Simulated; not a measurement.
# Simulated STM of Fe monolayer on Mo(110), started antiferromagnetic, part 3 of 3

What would an STM show on Fe monolayer on Mo(110), started antiferromagnetic at several biases?

Plane-wave DFT, PBE, built-in PAW (the session's first sound run).

So far, work function, upper face (eV): step 2 (relaxation, PBE) 4.26; step 3 (band densities for the images, PBE) 4.26; step 4 (another functional: hamiltonian.xc = "r2scan") 4.18; step 5 (another functional: hamiltonian.xc = "lda") 4.61.

In doubt: warnings of the run leave room for a lower electronic state, so energies may not be the lowest and differences between runs may mislead.

## Step 7: The same run with other settings

This step: plane-wave DFT, PBE, built-in PAW; Tersoff-Hamann images, but for the change named below.

Another changed input: it repeats the earlier run that gave the images with crystal.symmetry to detect: false and hamiltonian.dispersion to d3bj; its output block differs too.

Input file input.yaml:

```yaml
crystal:
  lattice:
    - [4.4547727215, 0.0, 0.0]
    - [0.0, 3.15, 0.0]
    - [0.0, 0.0, 25.718626612]
  atoms:
    - { symbol: Mo, position: [0.0, 0.0, 0.330499763] }
    - { symbol: Mo, position: [0.5, 0.5, 0.330499763] }
    - { symbol: Mo, position: [0.0, 0.5, 0.4171057235] }
    - { symbol: Mo, position: [0.5, 0.0, 0.4171057235] }
    - { symbol: Mo, position: [0.0, 0.0, 0.5041356637] }
    - { symbol: Mo, position: [0.5, 0.5, 0.5041356687] }
    - { symbol: Mo, position: [0.0, 0.5, 0.5918554044] }
    - { symbol: Mo, position: [0.5, 0.0, 0.5918554097] }
    - { symbol: Fe, position: [0.0, 0.0, 0.6662017982], spin: 3.0 }
    - { symbol: Fe, position: [0.5, 0.5, 0.6662018009], spin: -3.0 }
  symmetry: { detect: false }
magnetization:
  spin_polarized: true
kpoints:
  mp_grid: { grid: [14, 20, 1] }
hamiltonian:
  xc: pbe
  dispersion: d3bj
scf:
  occupations: { method: fermi_dirac, width: 0.05 }
  convergence: { dr2_threshold: 1.0e-09 }
  n_extra_bands: 22
efield:
  axis: 3
  dipole_correction: true
  ramp_position: 0.97
  ramp_width: 0.06
output:
  band_densities: [{ e_range: [-0.4, 0] }, { e_range: [0, 0.4] }]
  write_potential: true
  write_density: true
  volumetric_format: npy
```

The run is started by

```console
$ dft run input.yaml --threads 4 --pin off --max-ram 12288MiB --backend cpu --events-out ev --progress --plain --runs-dir out
```

Run time: 11 min. Hardware: 4 threads of Arm Neoverse V1, shared host; peak memory 8.4 GiB; 44 min of CPU time.

Numbers from this step:

```
energy at zero smearing        : -48608.8323 eV
work function, upper face      : 4.260 eV
work function, lower face      : 4.615 eV
dipole along the normal        : 0.02751 e·Å
decay constant at -0.4 V       : 1.175 Å⁻¹
decay constant at +0.4 V       : 1.029 Å⁻¹
step between the vacuum levels : -0.3547 eV
```

Tip height over the top atom over a1 and a2. Constant current at the density 1.247e-04 e/Å^3, sample bias -0.4 V.

Values in Å, 12 rows by 16 columns, each cell a mean:
```
2.966 2.968 2.973 2.983 2.996 3.012 3.027 3.037 3.039 3.033 3.020 3.005 2.989 2.978 2.970 2.967
2.982 2.982 2.983 2.988 2.996 3.008 3.019 3.027 3.029 3.024 3.014 3.003 2.992 2.985 2.982 2.981
3.002 3.000 2.997 2.994 2.996 3.000 3.006 3.011 3.013 3.009 3.003 2.998 2.995 2.995 2.998 3.002
3.022 3.018 3.009 3.000 2.993 2.990 2.990 2.991 2.992 2.991 2.990 2.991 2.996 3.004 3.014 3.020
3.035 3.029 3.018 3.004 2.991 2.981 2.975 2.973 2.973 2.974 2.977 2.985 2.997 3.010 3.024 3.033
3.041 3.035 3.022 3.005 2.989 2.976 2.967 2.963 2.962 2.965 2.971 2.981 2.996 3.013 3.029 3.039
3.039 3.033 3.020 3.005 2.989 2.978 2.970 2.967 2.966 2.968 2.973 2.983 2.996 3.012 3.027 3.037
3.029 3.024 3.014 3.003 2.992 2.985 2.982 2.981 2.982 2.982 2.983 2.988 2.996 3.008 3.019 3.027
3.013 3.009 3.003 2.998 2.995 2.995 2.998 3.002 3.002 3.000 2.997 2.994 2.996 3.000 3.006 3.011
2.992 2.991 2.990 2.991 2.996 3.004 3.014 3.020 3.022 3.018 3.009 3.000 2.993 2.990 2.990 2.991
2.973 2.974 2.977 2.985 2.997 3.010 3.024 3.033 3.035 3.029 3.018 3.004 2.991 2.981 2.975 2.973
2.962 2.965 2.971 2.981 2.996 3.013 3.029 3.039 3.041 3.035 3.022 3.005 2.989 2.976 2.967 2.963
```
Columns: a1 from 0 to 0.967; rows upwards: a2 from 0 to 0.958.

Tip height over the top atom over a1 and a2. Constant current at the density 1.247e-04 e/Å^3, sample bias -0.4 V, tip polarisation 0.4 along the up spin.

Values in Å, 12 rows by 16 columns, each cell a mean:
```
3.04 3.04 3.03 3.02 3.02 3.02 3.02 3.02 3.02 3.02 3.02 3.02 3.02 3.02 3.03 3.04
3.04 3.04 3.03 3.02 3.01 3.00 3.00 3.01 3.01 3.00 3.00 3.01 3.01 3.02 3.03 3.04
3.05 3.04 3.03 3.01 2.99 2.98 2.98 2.97 2.97 2.98 2.98 2.99 3.00 3.02 3.03 3.04
3.05 3.04 3.03 3.00 2.98 2.96 2.94 2.93 2.93 2.94 2.95 2.97 2.99 3.01 3.03 3.05
3.05 3.04 3.02 3.00 2.96 2.93 2.91 2.89 2.89 2.90 2.92 2.95 2.98 3.01 3.03 3.05
3.05 3.04 3.02 2.99 2.96 2.92 2.89 2.87 2.87 2.88 2.90 2.94 2.97 3.01 3.03 3.05
3.05 3.04 3.02 2.99 2.96 2.93 2.90 2.88 2.88 2.89 2.91 2.94 2.98 3.01 3.03 3.05
3.05 3.04 3.02 3.00 2.97 2.94 2.92 2.91 2.91 2.92 2.93 2.96 2.98 3.01 3.03 3.05
3.05 3.04 3.03 3.01 2.99 2.97 2.96 2.96 2.95 2.96 2.96 2.98 3.00 3.02 3.03 3.05
3.04 3.04 3.03 3.01 3.00 2.99 2.99 2.99 2.99 2.99 2.99 3.00 3.01 3.02 3.03 3.04
3.04 3.04 3.03 3.02 3.01 3.01 3.01 3.02 3.02 3.01 3.01 3.01 3.02 3.02 3.03 3.04
3.04 3.03 3.03 3.02 3.02 3.02 3.02 3.03 3.03 3.03 3.02 3.02 3.02 3.02 3.03 3.04
```
Columns: a1 from 0 to 0.967; rows upwards: a2 from 0 to 0.958.

Tip height over the top atom over a1 and a2. Constant current at the density 3.234e-04 e/Å^3, sample bias +0.4 V.

Ten even steps from '0' (2.982 Å) to '9' (3.010 Å):
```
999999876542110001124567899999
999998876543211011234567889999
888888877653321112335677888888
788888877655433233455677888888
677777777665544444556677777777
556667777776665556667777776665
444556677777777677777777665544
233455677888888788888877655433
112335677888888888888877653321
011234567889999999998876543211
001124567899999999999876542110
000124567899999999999876542100
001124567899999999999876542110
011234567889999999998876543211
112335677888888888888877653321
233455677888888788888877655433
444556677777777677777777665544
556667777776665556667777776665
677777777665544444556677777777
788888877655433233455677888888
888888877653321112335677888888
999998876543211011234567889999
999999876542110001124567899999
999999876542100000124567899999
```
Columns: a1 from 0 to 0.967; rows upwards: a2 from 0 to 0.958.

Tip height over the top atom over a1 and a2. Constant current at the density 3.234e-04 e/Å^3, sample bias +0.4 V, tip polarisation 0.4 along the up spin.

Values in Å, 12 rows by 16 columns, each cell a mean:
```
3.054 3.050 3.040 3.026 3.008 2.988 2.970 2.958 2.956 2.963 2.978 2.997 3.016 3.033 3.045 3.052
3.047 3.043 3.035 3.022 3.005 2.987 2.971 2.959 2.957 2.964 2.978 2.995 3.013 3.028 3.039 3.045
3.037 3.033 3.026 3.015 3.001 2.985 2.971 2.961 2.959 2.965 2.977 2.993 3.008 3.021 3.030 3.035
3.024 3.022 3.016 3.008 2.996 2.983 2.971 2.962 2.960 2.966 2.976 2.989 3.002 3.012 3.019 3.023
3.014 3.012 3.008 3.001 2.992 2.981 2.970 2.961 2.959 2.965 2.975 2.986 2.996 3.005 3.010 3.013
3.009 3.007 3.003 2.998 2.989 2.979 2.969 2.961 2.959 2.964 2.974 2.984 2.993 3.001 3.005 3.008
3.010 3.008 3.005 2.999 2.990 2.980 2.969 2.961 2.959 2.965 2.974 2.985 2.994 3.002 3.007 3.010
3.019 3.017 3.012 3.004 2.994 2.982 2.970 2.962 2.960 2.965 2.975 2.987 2.999 3.008 3.014 3.018
3.030 3.027 3.021 3.011 2.999 2.984 2.971 2.962 2.959 2.965 2.977 2.991 3.005 3.016 3.025 3.029
3.042 3.038 3.031 3.018 3.003 2.986 2.971 2.960 2.958 2.965 2.978 2.994 3.011 3.024 3.035 3.041
3.051 3.047 3.038 3.024 3.007 2.988 2.971 2.959 2.956 2.964 2.978 2.996 3.015 3.031 3.043 3.049
3.055 3.051 3.041 3.026 3.008 2.988 2.970 2.958 2.955 2.963 2.978 2.998 3.017 3.034 3.046 3.053
```
Columns: a1 from 0 to 0.967; rows upwards: a2 from 0 to 0.958.

| quantity | this run | earlier run | difference |
| --- | --- | --- | --- |
| work function, upper face (eV) | 4.260 | 4.260 | -9.8e-5 |
| work function, lower face (eV) | 4.615 | 4.615 | 1.2e-4 |
| dipole along the normal (e·Å) | 0.02751 | 0.02749 | 1.7e-5 |
| decay constant at -0.4 V (Å⁻¹) | 1.175 | 1.175 | -4.7e-7 |
| corrugation at -0.4 V, setpoint from 3 Å (Å) | 0.08070 | 0.08070 | -5.3e-7 |
| corrugation at -0.4 V, setpoint from 3 Å, polarised tip (Å) | 0.1896 | 0.1896 | -4.6e-7 |
| decay constant at +0.4 V (Å⁻¹) | 1.029 | 1.029 | -3.3e-7 |
| corrugation at +0.4 V, setpoint from 3 Å (Å) | 0.02816 | 0.02816 | -1.2e-7 |

Nothing in the table moves by 0.01 in its unit (for the dipole 0.5 % and 5e-5 e·Å). The run took 16 SCF cycles against 17.

## Step 8: Results

```
work function                                                          : 4.26 eV
filled states, sample bias -0.05 V, setpoint the mean density at 3 Å   : corrugation 0.034 Å, highest over Mo
filled states, sample bias -0.05 V, setpoint the mean density at 4.5 Å : corrugation 0.0088 Å, too flat to name a site
filled states, sample bias -0.4 V, setpoint the mean density at 3 Å    : corrugation 0.081 Å, highest over Mo
filled states, sample bias -0.4 V, setpoint the mean density at 4.5 Å  : corrugation 0.024 Å, highest over Mo
filled states, sample bias -1.2 V, setpoint the mean density at 3 Å    : corrugation 0.0086 Å, too flat to name a site
filled states, sample bias -1.2 V, setpoint the mean density at 4.5 Å  : corrugation 0.0049 Å, too flat to name a site
empty states, sample bias +0.05 V, setpoint the mean density at 3 Å    : corrugation 0.011 Å, highest 1.4 Å off the nearest upper atom (Fe)
empty states, sample bias +0.05 V, setpoint the mean density at 4.5 Å  : corrugation 0.0031 Å, too flat to name a site
empty states, sample bias +0.4 V, setpoint the mean density at 3 Å     : corrugation 0.028 Å, highest over Fe
empty states, sample bias +0.4 V, setpoint the mean density at 4.5 Å   : corrugation 0.0038 Å, too flat to name a site
empty states, sample bias +1.2 V, setpoint the mean density at 3 Å     : corrugation 0.048 Å, highest over Fe
empty states, sample bias +1.2 V, setpoint the mean density at 4.5 Å   : corrugation 0.0064 Å, too flat to name a site
```

**Reading.** The bright spots lie over Mo in the filled states and over a site between the upper atoms or, by bias and height, over Fe in the empty states, with corrugations from 0.0031 to 0.081 Å. Between 3 and 5 Å the density falls as exp(−2κz) with κ from 0.96 to 1.20 Å⁻¹, so the current drops by a factor of 6.8 to 11 per ångström. A spin-polarised tip changes the corrugation; over all biases run the largest change is from 0.0086 to 0.20 Å. Atoms of opposite moment, alike to a plain tip, then look different. Windows of 0.1 eV or less hold few states of the mesh, so their images are sensitive to sampling. The Tersoff-Hamann model takes an s-wave tip and leaves out forces between tip and sample. The in-plane cell was held at the value typed in, not relaxed. The program found another magnetic order that lies lower in at least one run, so the order shown is not the ground state. Spin-orbit coupling is left out, which matters for the bands of elements this heavy. The program flags that a lower electronic or magnetic state may exist in some of these runs, so differences between them are in doubt.

[Logs are printed without paths, hosts, clocks, repeated set-up lines and the standing remarks that a program may print on its own settings, such as how far it seeks lower states.]

[Hosts, paths, dates, database ids (printed as entryN), source tags and the programs' standing remarks are cut or masked in the printed files.]
